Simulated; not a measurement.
# 1T-MgBr2 under alpha-Ga2Se3 ferroelectric layer, AB: gap against applied field, fitted and tested on a withheld row

System: 1T-MgBr2 under alpha-Ga2Se3 ferroelectric layer, AB, 2 Br, 1 Mg, 3 Se and 2 Ga in the cell. Cell as run: a = 3.739, b = 3.739, c = 30.981 Å, angles 90.0, 90.0, 120.0°, 8 atoms.

Method: plane-wave DFT, PBEsol-D3(BJ), built-in PAW; response to a field along the normal, atoms held. The program's warnings: xc potential rough in thin density. Semilocal functionals give gaps that are too small, and excitons are not included. Spin-orbit coupling is left out.

The smaller of the gaps on the path and on the k-mesh, counted as 0 under 0.03 eV.

The table, with one value held back:

```
applied field (V/Å)  gap (eV)
              -0.05    1.1047
                  0         ?
               0.05    1.0747
                0.1    1.0590
                0.2    1.0258
                0.3    0.9893
```

**Question.** What gap should the row at applied field = 0 V/Å hold? Fit a suitable law to the other rows.

**Law.** A field shifts band edges to first order where they sit on different layers and to second order through mixing, so the gap is fitted as a parabola in the field. In symbols, E_g = c0 + c1 F + c2 F², with gap in eV.

**Fit.** Least squares on 5 rows gives c0 = 1.09007, c1 = -0.297127 and c2 = -0.127943.

```
applied field (V/Å)  computed      fit  computed − fit
              -0.05    1.1047  1.10461         0.00009
               0.05    1.0747  1.07489        -0.00019
                0.1    1.0590  1.05908        -0.00008
                0.2    1.0258  1.02553         0.00027
                0.3    0.9893  0.98942        -0.00012
```

The linear term is -0.297 eV per V/Å and the quadratic one -0.128 eV per (V/Å)².

**Prediction.** At applied field = 0 V/Å the law predicts 1.09007 eV. The computed value is 1.0899 eV, 0.00017 below the prediction (under 0.1 % of it). The row lies between fitted rows, so this is an interpolation. The miss is about equal to the rms residual of the fit, 0.00017.

Measured cost of this study's runs, whether or not they are used above (PBEsol-D3(BJ), MgGa2Se3Br2, 8 atoms, k-mesh 12×12×1, cutoff 420 eV), all on 4 threads of AMD EPYC 9R14 (Zen 4), shared host:

| run | runs | wall time |
| --- | --- | --- |
| SCF, bands and DOS | 2 | 28 to 30 s each |
| SCF and bands | 4 | 17 to 18 s each |

[Logs are printed without paths, hosts, clocks, repeated set-up lines and the standing remarks that a program may print on its own settings, such as how far it seeks lower states.]

[Hosts, paths, dates, database ids (printed as entryN), source tags and the programs' standing remarks are cut or masked in the printed files.]

[Maps of the electrostatic potential energy from the program leave out the sawtooth potential of an applied field or a dipole correction, so their vacuum need not be flat; planar profiles and work functions include it.]
